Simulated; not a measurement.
# Simulated STM of Co(0001)-(√3×√3)R30°-Te, hcp site

Wanted: filled- and empty-state images of Co(0001)-(√3×√3)R30°-Te, hcp site.

Method: plane-wave DFT, PBE-D3(BJ), built-in PAW, in the first sound run; inputs show where later runs differ.

## (1) The starting structure

The cell holds 13 atoms: 12 Co and 1 Te. Cell: a = 4.347 Å, b = 4.347 Å, c = 25.376 Å, α = 90.0°, β = 90.0°, γ = 60.0°. Vacuum lies along c.

## (2) Relaxing the slab

The structure is relaxed first, because levels and dipoles at a surface follow the positions of the outer atoms.

Input file input.yaml:

```yaml
crystal:
  lattice:
    - [4.347447527, 0.0, 0.0]
    - [2.1737237635, 3.765, 0.0]
    - [0.0, 0.0, 25.3758277229]
  atoms:
    - { symbol: Co, position: [0.0, 0.33333333, 0.334964443], spin: 1.7 }
    - { symbol: Co, position: [0.33333333, 0.66666667, 0.334964443], spin: 1.7 }
    - { symbol: Co, position: [0.66666667, 0.0, 0.334964443], spin: 1.7 }
    - { symbol: Co, position: [0.0, 0.0, 0.4151829101], spin: 1.7 }
    - { symbol: Co, position: [0.33333333, 0.33333333, 0.4151829101], spin: 1.7 }
    - { symbol: Co, position: [0.66666667, 0.66666667, 0.4151829101], spin: 1.7 }
    - { symbol: Co, position: [0.0, 0.33333333, 0.4954013771], spin: 1.7 }
    - { symbol: Co, position: [0.33333333, 0.66666667, 0.4954013771], spin: 1.7 }
    - { symbol: Co, position: [0.66666667, 0.0, 0.4954013771], spin: 1.7 }
    - { symbol: Co, position: [0.0, 0.0, 0.5756198442], spin: 1.7 }
    - { symbol: Co, position: [0.33333333, 0.33333333, 0.5756198442], spin: 1.7 }
    - { symbol: Co, position: [0.66666667, 0.66666667, 0.5756198442], spin: 1.7 }
    - { symbol: Te, position: [0.6666666667, 1.0, 0.665035557] }
magnetization:
  spin_polarized: true
kpoints:
  mp_grid: { grid: [7, 7, 1] }
hamiltonian:
  xc: pbe
  dispersion: d3bj
scf:
  occupations: { method: fermi_dirac, width: 0.1 }
  convergence: { dr2_threshold: 1.0e-08 }
efield:
  axis: 3
  dipole_correction: true
  ramp_position: 0.97
  ramp_width: 0.06
relax:
  f_tol: 0.015
  max_steps: 90
  constraints: [{ sites: [0, 1, 2, 3, 4, 5] }]
output:
  write_potential: true
  write_density: true
  volumetric_format: npy
```

The run is started by

```
$ dft run input.yaml --threads 8 --pin off --max-ram 12288MiB --backend cpu --events-out ev --progress --plain --runs-dir out
```

Numbers of over 12 decimals in the logs are rounded to 6 here.

The program printed:

```text
Engine: dft, x86_64-unknown-linux-gnu
Pseudopotentials: kind: paw
Pseudopotential: Co, paw, valence charge 17, recommended cutoff 420 eV (normal), Co.paw
Pseudopotential: Te, paw, valence charge 16, recommended cutoff 420 eV (normal), Te.paw
Functional definition: PBE
  parameter kappa = 0.804
  parameter beta = 0.066725
  exchange = pbe_x(kappa = kappa, mu = beta*pi^2/3)
  correlation = pbe_c(beta = beta)
Crystal: 13 atoms, lattice volume = 415.355 Å³
Basis set: ecut = 420 eV, 8143 PW (Γ), exchange–correlation on 60×60×360 points (8 copies of the dense FFT grid, shifted against one another)
Bands: 145, of which v1, the nominal top of the filled ones, is band 110 counted from 1 (109 counted from 0)
Symmetry: 6 space group operations
k-points: 8 of 49 (time reversal used)
Non-local potential: Co, projectors of the file, l = 0: 3, l = 1: 2, l = 2: 3, l = 3: 1
Non-local potential: Te, projectors of the file, l = 0: 2, l = 1: 2, l = 2: 2, l = 3: 2
PAW form: soft (Blöchl's): semilocal exchange-correlation on the pseudo side does not see the compensation charge
PAW one-centre angular grid: Co, 590 points (default); XC on 64 Gauss nodes
PAW one-centre angular grid: Te, 590 points (default); XC on 64 Gauss nodes
Initial density: superposition of atomic densities (neutral atoms: chi_scale 0, normalization atom)
Starting moments: Σ|m| = 20.4 μB on 12 of 13 sites
Initial wavefunctions: pseudopotential atomic-orbital guess
Functional: x = pbe(κ = 0.804, μ = 0.219515), c = pbe(β = 0.066725)
SCF iter   1: F=—  HF=-68489.451064 eV  |F-HF|=—  |Δ(HF+E_count)|=         —  Δρ=4.10e-2 (↑1.37e-2 ↓4.10e-2)  dr2=5.77e1  dr2_m=1.41e0  M=19.626 μB ∫|m|=20.606 μB  β_m=1.00  ethr=3.10e-3  p=-0.000 e·Å  D=-1.05e-6 V/Å  ΔV_dip=0.00 eV  dr2_dipole=1.33e1  V_vac-E_F(+/−)=7.14/7.14 eV  ⟨swp⟩=10.1  Hψ=11787  notcnv=0  defer=130
Mixer restart at iter 1: flushing history
efield: sawtooth ramp at fractional position 0.9700 (set: `efield.ramp_position`, or a place that a band, a saddle search or an elastic batch's reference lends), width 0.0600; the density the first Hamiltonian is built on has a dipole p = -0.000 e·Å; the dipole correction subtracts the counter field D = -1.05e-6 V/Å, which shifts the + side's vacuum level by +0.00 eV against the − side's; the planar-averaged density in the ramp window peaks in size at 7.1e-6 e/Å³
preconditioner: auto → LDOS  [metal: Δε(μ)=0.003 eV  Ē_g=7.120 eV  σ=0.100 eV  W_gap=0.01  n_scr=108 (ndim 8)  ℏωp=19.5 eV  f_vac=0.554  D(μ)=15.31/eV (n_scr^D=110)]
spin=Collinear: LDOS preconditioning applied to the charge; magnetization (m = ρ↑ − ρ↓) channel mixes plain (no charge-response kernel on spin).
SCF iter   2: F=—  HF=-68487.330938 eV  |F-HF|=—  |Δ(HF+E_count)|=    2.12e0  Δρ=1.29e-2 (↑1.29e-2 ↓8.07e-3)  dr2=1.26e1  dr2_m=1.70e-1  M=19.552 μB ∫|m|=21.435 μB  β_m=0.36  ethr=3.10e-3  p=0.041 e·Å  D=1.79e-2 V/Å  ΔV_dip=-0.45 eV  dr2_dipole=3.61e0  V_vac-E_F(+/−)=5.97/6.42 eV  ⟨swp⟩=2.2  Hψ=3829  notcnv=0  defer=219
density mixer auto → msr1: a metal under ldos (density of states about μ 2.86 of a free-electron gas's, 108 screened modes)
SCF iter   3: F=—  HF=-68492.036212 eV  |F-HF|=—  |Δ(HF+E_count)|=    4.71e0  Δρ=4.12e-3 (↑4.04e-3 ↓4.12e-3)  dr2=6.49e-1  dr2_m=2.51e-2  M=19.761 μB ∫|m|=21.869 μB  β_m=0.40  ethr=3.10e-3  p=0.066 e·Å  D=2.87e-2 V/Å  ΔV_dip=-0.73 eV  dr2_dipole=1.39e-1  V_vac-E_F(+/−)=5.04/5.77 eV  ⟨swp⟩=2.2  Hψ=2985  notcnv=0  defer=227
SCF iter   4: F=—  HF=-68494.081848 eV  |F-HF|=—  |Δ(HF+E_count)|=    2.05e0  Δρ=3.17e-3 (↑3.17e-3 ↓3.12e-3)  dr2=1.98e-1  dr2_m=2.12e-2  M=19.985 μB ∫|m|=22.090 μB  β_m=0.67  ethr=2.95e-4  p=0.065 e·Å  D=2.83e-2 V/Å  ΔV_dip=-0.72 eV  dr2_dipole=8.58e-2  V_vac-E_F(+/−)=4.68/5.40 eV  ⟨swp⟩=2.2  Hψ=3557  notcnv=0  defer=233
SCF iter   5: F=—  HF=-68494.818749 eV  |F-HF|=—  |Δ(HF+E_count)|=         —  Δρ=2.80e-3 (↑2.80e-3 ↓1.60e-3)  dr2=8.69e-2  dr2_m=1.10e-2  M=20.189 μB ∫|m|=22.210 μB  β_m=0.67  ethr=9.00e-5  p=0.038 e·Å  D=1.65e-2 V/Å  ΔV_dip=-0.42 eV  dr2_dipole=3.00e-2  V_vac-E_F(+/−)=4.72/5.14 eV  ⟨swp⟩=2.1  Hψ=4126  notcnv=0  defer=245
SCF iter   6: F=—  HF=-68494.889184 eV  |F-HF|=—  |Δ(HF+E_count)|=   7.04e-2  Δρ=9.92e-4 (↑7.07e-4 ↓9.92e-4)  dr2=7.54e-3  dr2_m=8.80e-4  M=20.081 μB ∫|m|=22.111 μB  β_m=0.65  ethr=3.95e-5  p=0.028 e·Å  D=1.22e-2 V/Å  ΔV_dip=-0.31 eV  dr2_dipole=6.71e-4  V_vac-E_F(+/−)=4.75/5.06 eV  ⟨swp⟩=2.1  Hψ=3616  notcnv=0  defer=243
SCF iter   7: F=—  HF=-68494.893073 eV  |F-HF|=—  |Δ(HF+E_count)|=   3.89e-3  Δρ=5.89e-4 (↑4.76e-4 ↓5.89e-4)  dr2=3.13e-3  dr2_m=2.63e-4  M=20.065 μB ∫|m|=22.099 μB  β_m=0.63  ethr=3.43e-6  p=0.027 e·Å  D=1.16e-2 V/Å  ΔV_dip=-0.29 eV  dr2_dipole=2.65e-4  V_vac-E_F(+/−)=4.74/5.03 eV  ⟨swp⟩=3.2  Hψ=4907  notcnv=0  defer=240
SCF iter   8: F=—  HF=-68494.895172 eV  |F-HF|=—  |Δ(HF+E_count)|=   2.10e-3  Δρ=2.90e-4 (↑2.50e-4 ↓2.90e-4)  dr2=5.19e-4  dr2_m=1.21e-4  M=20.042 μB ∫|m|=22.083 μB  β_m=0.68  ethr=1.42e-6  p=0.024 e·Å  D=1.06e-2 V/Å  ΔV_dip=-0.27 eV  dr2_dipole=7.97e-6  V_vac-E_F(+/−)=4.73/5.00 eV  ⟨swp⟩=2.0  Hψ=3733  notcnv=0  defer=241
SCF iter   9: F=—  HF=-68494.895425 eV  |F-HF|=—  |Δ(HF+E_count)|=   2.53e-4  Δρ=1.22e-4 (↑8.39e-5 ↓1.22e-4)  dr2=2.07e-4  dr2_m=5.26e-6  M=20.034 μB ∫|m|=22.080 μB  β_m=0.56  ethr=2.36e-7  p=0.024 e·Å  D=1.05e-2 V/Å  ΔV_dip=-0.27 eV  dr2_dipole=1.23e-6  V_vac-E_F(+/−)=4.72/4.99 eV  ⟨swp⟩=2.5  Hψ=4039  notcnv=0  defer=241
SCF iter  10: F=—  HF=-68494.895402 eV  |F-HF|=—  |Δ(HF+E_count)|=   2.26e-5  Δρ=2.81e-5 (↑2.81e-5 ↓2.37e-5)  dr2=5.29e-6  dr2_m=1.75e-6  M=20.033 μB ∫|m|=22.080 μB  β_m=0.57  ethr=9.42e-8  p=0.024 e·Å  D=1.03e-2 V/Å  ΔV_dip=-0.26 eV  dr2_dipole=7.91e-9  V_vac-E_F(+/−)=4.72/4.98 eV  ⟨swp⟩=2.0  Hψ=3218  notcnv=0  defer=242
SCF iter  11: F=—  HF=-68494.895407 eV  |F-HF|=—  |Δ(HF+E_count)|=   4.22e-6  Δρ=1.64e-5 (↑1.64e-5 ↓1.47e-5)  dr2=8.55e-7  dr2_m=5.72e-7  M=20.033 μB ∫|m|=22.081 μB  β_m=0.61  ethr=2.41e-9  p=0.024 e·Å  D=1.03e-2 V/Å  ΔV_dip=-0.26 eV  dr2_dipole=4.07e-10  V_vac-E_F(+/−)=4.72/4.98 eV  ⟨swp⟩=3.6  Hψ=4786  notcnv=0  defer=241
SCF iter  12: F=—  HF=-68494.895411 eV  |F-HF|=—  |Δ(HF+E_count)|=   4.30e-6  Δρ=5.77e-6 (↑5.51e-6 ↓5.77e-6)  dr2=1.61e-7  dr2_m=9.04e-8  M=20.033 μB ∫|m|=22.082 μB  β_m=0.64  ethr=3.89e-10  p=0.024 e·Å  D=1.03e-2 V/Å  ΔV_dip=-0.26 eV  dr2_dipole=2.35e-8  V_vac-E_F(+/−)=4.72/4.98 eV  ⟨swp⟩=2.4  Hψ=3988  notcnv=0  defer=241
[...]
density mixer auto → msr1: a metal under ldos (density of states about μ 2.68 of a free-electron gas's, 108 screened modes)
SCF iter   3: F=—  HF=-68495.254368 eV  |F-HF|=—  |Δ(HF+E_count)|=   1.37e-6  Δρ=1.88e-5 (↑1.88e-5 ↓1.32e-5)  dr2=4.30e-6  dr2_m=5.23e-7  M=19.308 μB ∫|m|=21.334 μB  β_m=0.67  ethr=5.01e-9  p=0.044 e·Å  D=1.92e-2 V/Å  ΔV_dip=-0.49 eV  dr2_dipole=1.64e-6  V_vac-E_F(+/−)=4.49/4.98 eV  ⟨swp⟩=2.0  Hψ=3112  notcnv=0  defer=248
SCF iter   4: F=—  HF=-68495.254371 eV  |F-HF|=—  |Δ(HF+E_count)|=   2.39e-6  Δρ=1.09e-5 (↑6.97e-6 ↓1.09e-5)  dr2=1.20e-6  dr2_m=1.34e-7  M=19.308 μB ∫|m|=21.334 μB  β_m=0.62  ethr=1.95e-9  p=0.044 e·Å  D=1.92e-2 V/Å  ΔV_dip=-0.49 eV  dr2_dipole=1.85e-7  V_vac-E_F(+/−)=4.49/4.98 eV  ⟨swp⟩=2.0  Hψ=4055  notcnv=0  defer=248
SCF iter   5: F=—  HF=-68495.254371 eV  |F-HF|=—  |Δ(HF+E_count)|=   1.27e-7  Δρ=8.34e-6 (↑8.34e-6 ↓4.22e-6)  dr2=3.35e-7  dr2_m=1.18e-7  M=19.308 μB ∫|m|=21.334 μB  β_m=0.63  ethr=5.46e-10  p=0.044 e·Å  D=1.92e-2 V/Å  ΔV_dip=-0.49 eV  dr2_dipole=5.80e-8  V_vac-E_F(+/−)=4.49/4.98 eV  ⟨swp⟩=2.9  Hψ=4645  notcnv=0  defer=248
SCF iter   6: F=—  HF=-68495.254371 eV  |F-HF|=—  |Δ(HF+E_count)|=   1.73e-7  Δρ=3.41e-6 (↑3.41e-6 ↓1.93e-6)  dr2=3.53e-8  dr2_m=2.41e-8  M=19.308 μB ∫|m|=21.334 μB  β_m=0.75  ethr=1.52e-10  p=0.044 e·Å  D=1.92e-2 V/Å  ΔV_dip=-0.49 eV  dr2_dipole=6.83e-9  V_vac-E_F(+/−)=4.49/4.98 eV  ⟨swp⟩=2.7  Hψ=3585  notcnv=0  defer=248
SCF iter   7: F=—  HF=-68495.254371 eV  |F-HF|=—  |Δ(HF+E_count)|=   3.58e-8  Δρ=1.68e-6 (↑1.68e-6 ↓1.30e-6)  dr2=3.83e-8  dr2_m=1.47e-9  M=19.308 μB ∫|m|=21.334 μB  β_m=0.61  ethr=1.61e-11  p=0.044 e·Å  D=1.92e-2 V/Å  ΔV_dip=-0.49 eV  dr2_dipole=6.83e-9  V_vac-E_F(+/−)=4.49/4.98 eV  ⟨swp⟩=2.6  Hψ=3885  notcnv=0  defer=248
SCF iter   8: F=—  HF=-68495.254371 eV  |F-HF|=—  |Δ(HF+E_count)|=   7.55e-9  Δρ=5.85e-7 (↑5.85e-7 ↓3.69e-7)  dr2=1.46e-9  dr2_m=5.25e-10  M=19.308 μB ∫|m|=21.334 μB  β_m=0.58  ethr=1.61e-11  p=0.044 e·Å  D=1.92e-2 V/Å  ΔV_dip=-0.49 eV  dr2_dipole=2.63e-12  V_vac-E_F(+/−)=4.49/4.98 eV  ⟨swp⟩=2.1  Hψ=3282  notcnv=0  defer=248
SCF iter   9: F=-68495.254371 eV  HF=-68495.254371 eV  |F-HF|=3.99e-9  |Δ(HF+E_count)|=   6.87e-9  Δρ=6.84e-7 (↑2.82e-7 ↓6.84e-7)  dr2=6.65e-9  dr2_m=2.82e-10  M=19.308 μB ∫|m|=21.334 μB  ethr=1.00e-12  p=0.044 e·Å  D=1.92e-2 V/Å  ΔV_dip=-0.49 eV  dr2_dipole=7.61e-10  V_vac-E_F(+/−)=4.49/4.98 eV  ⟨swp⟩=6.0  Hψ=13728  notcnv=0
SCF 5 converged in 9 iterations: F = -68495.254371 eV  dr2 = 6.65e-9
relax step   5: F+E_penalty+E_count = -68495.25437104 eV  Δ(F+E_penalty+E_count) = -5.783e-5 eV  max|allowed force component| = 1.874e-3 eV/Å  Δτ_max = 0.0014 Å  (9 SCF iters, accepted)
NSCF: frozen V_eff on 8 k-points
the band table was solved once a step of the walk had ended and its energy, with any forces and stress, was formed, with the checks that follow a solve (11957 applications of the Hamiltonian). They found nothing against the state; the energy, forces and stress were not computed again (output.eigenvalues in the input reference)
WARN: The output density's exchange-correlation potential varies sharply where the density is thin. Do not read a vacuum level from v_tot or v_xc, or from such a field of the output density. On a cell that repeats whose density bears no net charge and no dipole along the vacuum's axis use v_es (v_loc + v_h of the components); under efield.dipole_correction with no amplitude use v_es + v_field, which holds any externa [...]
SCF converged after 9 iterations
Magnetization: 19.3080 μB (119.6540 up, 100.3460 down)
Absolute magnetization: 21.3427 μB (∫|ρ↑−ρ↓|, with the PAW one-centre terms)
Spin contamination: 0.4473 ħ² per cell (⟨S²⟩ above its minimum at these occupations)
Per-site moments (μB) at R_I (Å): [(1.817064, 1.030734), (1.817064, 1.030734), (1.816044, 1.030734), (1.730432, 1.017461), (1.730432, 1.017461), (1.730432, 1.017461), (1.613582, 0.999488), (1.613582, 0.999488), (1.684237, 1.004366), (1.539460, 0.999488), (1.539460, 0.999488), (1.539460, 0.999488), (-0.024839, 1.032102)]
Free energy (F): -68495.254371 eV
Harris-Foulkes:  -68495.254371 eV  (|F-HF|=3.99e-9)
Internal energy: -68494.803183 eV  (E = F + TS)
E sigma→0 (E₀):  -68495.028777 eV
Entropy (-TS):   -0.451188 eV (-34.707 meV/atom)
Fermi energy:    3.734763 eV
Dipole field:    D = 0.019131 V/Å  (p = 0.043914 e·Å, saw-weighted, corrected)
Work function:   Φ+ = 4.4943 eV   Φ− = 4.9797 eV
Levels:          The Fermi level and band energies are counted from a zero that moves with the ramp; work functions are not
--- Per-component energies (eV) ---
  E_band       = -6310.392212
  E_kinetic    = 5613.663212
  E_local      = -522992.221981  (includes V_loc(G=0)·N_el)
  E_nonlocal   = 5151.260713
  E_hartree    = 257362.143829
  E_xc         = -2024.537263
  E_vxc        = -2555.605092  (∫ρ·V_xc dr)
  E_paw        = -22851.585252  (= ΣΔE_a)
  E_vpaw       = -6255.197576  (= ΣTr[D̂ρ^β])
  E_aug_tail   = 0.000742  (compensation charges beyond the density's cutoff)
  E_efield     = 0.000420  (sawtooth field / dipole correction)
  E_vefield    = 3.406254  (∫n·V_field dr)
  E_ewald      = 211250.714882
  E_disp       = -4.242487  (pairwise vdW)
  E_smearing   = -0.451188  (= −TS)
  E_closure    = 0.000000  (closes the sum)
  Σ components = -68495.254371   (vs F -68495.254371, Δ=0.00e0)
--- Forces (eV/Å), atoms counted from 1 ---
  atom   1  Co     0.00000000     0.00000000     0.57524557
  atom   2  Co     0.00000000    -0.00000000     0.57524557
  atom   3  Co     0.00000000     0.00000000     0.57497285
  atom   4  Co    -0.05091863     0.00000000    -0.57608670
  atom   5  Co     0.02545931    -0.04409683    -0.57608670
  atom   6  Co     0.02545931     0.04409683    -0.57608670
  atom   7  Co     0.00000000     0.00000000     0.00187401
  atom   8  Co     0.00000000    -0.00000000     0.00187401
  atom   9  Co     0.00000000     0.00000000    -0.00057737
  atom  10  Co    -0.00082216    -0.00000000    -0.00022042
  atom  11  Co     0.00041108    -0.00071201    -0.00022042
  atom  12  Co     0.00041108     0.00071201    -0.00022042
  atom  13  Te     0.00000000     0.00000000     0.00031518
  max |Σ_I F_I| component: 2.84e-5 eV/Å
--- Band table (eV; the first three rows and the last of 16) ---
  k-point 0 ↑: bands = [... 106 lower, 2.4445, 2.4467, 2.5790, 2.5790, 2.6796, 2.6796, 2.8447, 2.8447, ... 31 higher]
  k-point 1 ↑: bands = [... 106 lower, 2.4227, 2.4904, 2.5311, 2.6224, 2.6273, 2.6867, 2.8602, 2.8724, ... 31 higher]
  k-point 2 ↑: bands = [... 106 lower, 2.4576, 2.5954, 2.6556, 2.6971, 2.7210, 2.8124, 2.9154, 2.9229, ... 31 higher]
  k-point 7 ↓: bands = [... 106 lower, 4.3409, 4.3491, 4.4237, 4.5013, 4.5408, 4.5523, 4.6020, 4.6173, ... 31 higher]
--- Relaxed structure (5 steps of the walk, 5 accepted, 0 SCFs on fresh bases) ---
  F+E_penalty+E_count = -68495.25437104 eV   max|allowed force component| = 1.874e-3 eV/Å
  atoms:
    - { symbol: Co, position: [-2.7755575615628914e-17, 0.333333, 0.334964443] }
    - { symbol: Co, position: [0.333333, 0.666667, 0.334964443] }
    - { symbol: Co, position: [0.666667, 0.0, 0.334964443] }
    - { symbol: Co, position: [-1.6666667277056908e-9, 0.0, 0.4151829101] }
    - { symbol: Co, position: [0.333333, 0.333333, 0.4151829101] }
    - { symbol: Co, position: [0.666667, 0.666667, 0.4151829101] }
    - { symbol: Co, position: [-2.7755575615628914e-17, 0.333333, 0.493840] }
    - { symbol: Co, position: [0.333333, 0.666667, 0.493840] }
    - { symbol: Co, position: [0.666667, 0, 0.495080] }
    - { symbol: Co, position: [0.00950452, 0.0, 0.570953] }
    - { symbol: Co, position: [0.323829, 0.342838, 0.570953] }
    - { symbol: Co, position: [0.666667, 0.657162, 0.570953] }
    - { symbol: Te, position: [0.666667, 1.000000, 0.650150] }
```

The job ended after 94 s (8 threads of Intel Xeon Platinum 8175M at 2.50GHz (Skylake/Cascade Lake), shared host; peak memory 2.9 GiB; 11 min of CPU time).

The steps of the relaxation:

```
step  energy less that of the first step (eV)  largest force component (eV/Å)
   1                                   0.0000                          1.8650
   2                                  -0.2576                          0.5257
   3                                  -0.3507                          0.1959
   4                                  -0.3589                          0.0285
   5                                  -0.3590                          0.0019
```

Forces are held to the 6 operations that the run works with; a distortion that breaks them can't arise in this run.

The atoms that moved most (Å):

```
atom      dx      dy      dz  length
Te13   0.000   0.000  -0.378   0.378
Co12  -0.021  -0.036  -0.118   0.125
Co11  -0.021   0.036  -0.118   0.125
Co10   0.041   0.000  -0.118   0.125
 Co7   0.000   0.000  -0.040   0.040
 Co8   0.000   0.000  -0.040   0.040
 Co9   0.000   0.000  -0.008   0.008
```

This step gave:

| Quantity | Value |
| --- | --- |
| energy at zero smearing | -68495.0288 eV |
| total moment | 19.31 μB |
| work function, upper face | 4.494 eV |
| work function, lower face | 4.980 eV |
| dipole along the normal | 0.04391 e·Å |
| step between the vacuum levels | -0.4855 eV |

Site moment by atom:

```
atom  site moment (μB)
 Co1              1.82
 Co2              1.82
 Co3              1.82
 Co4              1.73
 Co5              1.73
 Co6              1.73
 Co7              1.61
 Co8              1.61
 Co9              1.68
Co10              1.54
Co11              1.54
Co12              1.54
Te13             -0.02
```

The relaxation took 5 steps and lowered the energy by 0.36 eV; the largest force on the free atoms ends at 0.0019 eV/Å.

The work function of the upper face is 4.49 eV.

(Continued in part 2 of 4.)

[Logs are printed without paths, hosts, clocks, repeated set-up lines and the standing remarks that a program may print on its own settings, such as how far it seeks lower states.]

[Hosts, paths, dates, database ids (printed as entryN), source tags and the programs' standing remarks are cut or masked in the printed files.]
